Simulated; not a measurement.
# Calculated records

### Simulated STM of Ni(111)-(√3×√3)R30°-H, hcp site

The cell holds 13 atoms: 12 Ni and 1 H. Cell: a = 4.311 Å, b = 4.311 Å, c = 23.755 Å, α = 90.0°, β = 90.0°, γ = 60.0°. Vacuum lies along c.

| Item | Value |
| --- | --- |
| method | plane-wave DFT, PBE-D3(BJ), built-in PAW; Tersoff-Hamann images (and 1 further level or step) |
| program | unnamed code |
| settings of one run | cutoff 600 eV, 18×18×1 k-mesh, Fermi-Dirac occupations, smearing width 0.05 eV, collinear spin, surface Ni(111)-(√3×√3)R30°-H, hcp site, biases (-0.2, -0.7, -1.5, 0.2, 0.7, 1.5) V, heights (2.5, 4) Å, PAW set soft 2, starting moments on Ni, summing to 8.4 μB |
| cost | 4 runs, 14 min in all on 4 threads of Arm Neoverse V1, shared host (the runs of this entry) |
| notes | The run is spin-polarised, with a total moment of 7.55 μB a cell (absolute 8.72). The program’s warnings: moment headroom below auto and xc potential rough in thin density. The in-plane cell was held at the value typed in, not relaxed. |
| work function | 5.14 eV |
| filled states, sample bias -0.2 V, setpoint the mean density at 2.5 Å | corrugation 0.078 Å, highest over H |
| filled states, sample bias -0.2 V, setpoint the mean density at 4 Å | corrugation 0.024 Å, highest over H |
| filled states, sample bias -0.7 V, setpoint the mean density at 2.5 Å | corrugation 0.074 Å, highest over H |
| filled states, sample bias -0.7 V, setpoint the mean density at 4 Å | corrugation 0.026 Å, highest over H |
| filled states, sample bias -1.5 V, setpoint the mean density at 2.5 Å | corrugation 0.036 Å, highest over H |
| filled states, sample bias -1.5 V, setpoint the mean density at 4 Å | corrugation 0.011 Å, highest over H |
| empty states, sample bias +0.2 V, setpoint the mean density at 2.5 Å | corrugation 0.13 Å, highest over H |
| empty states, sample bias +0.2 V, setpoint the mean density at 4 Å | corrugation 0.048 Å, highest over H |
| empty states, sample bias +0.7 V, setpoint the mean density at 2.5 Å | corrugation 0.18 Å, highest over H |
| empty states, sample bias +0.7 V, setpoint the mean density at 4 Å | corrugation 0.070 Å, highest over H |
| empty states, sample bias +1.5 V, setpoint the mean density at 2.5 Å | corrugation 0.12 Å, highest over H |
| empty states, sample bias +1.5 V, setpoint the mean density at 4 Å | corrugation 0.037 Å, highest over H |

The bright spots lie over H in the filled states and over H in the empty states, with corrugations from 0.011 to 0.18 Å. Between 3 and 5 Å the density falls as exp(−2κz) with κ from 1.17 to 1.31 Å⁻¹, so the current drops by a factor of 10 to 14 per ångström.

[Hosts, paths, dates, database ids (printed as entryN), source tags and the programs' standing remarks are cut or masked in the printed files.]
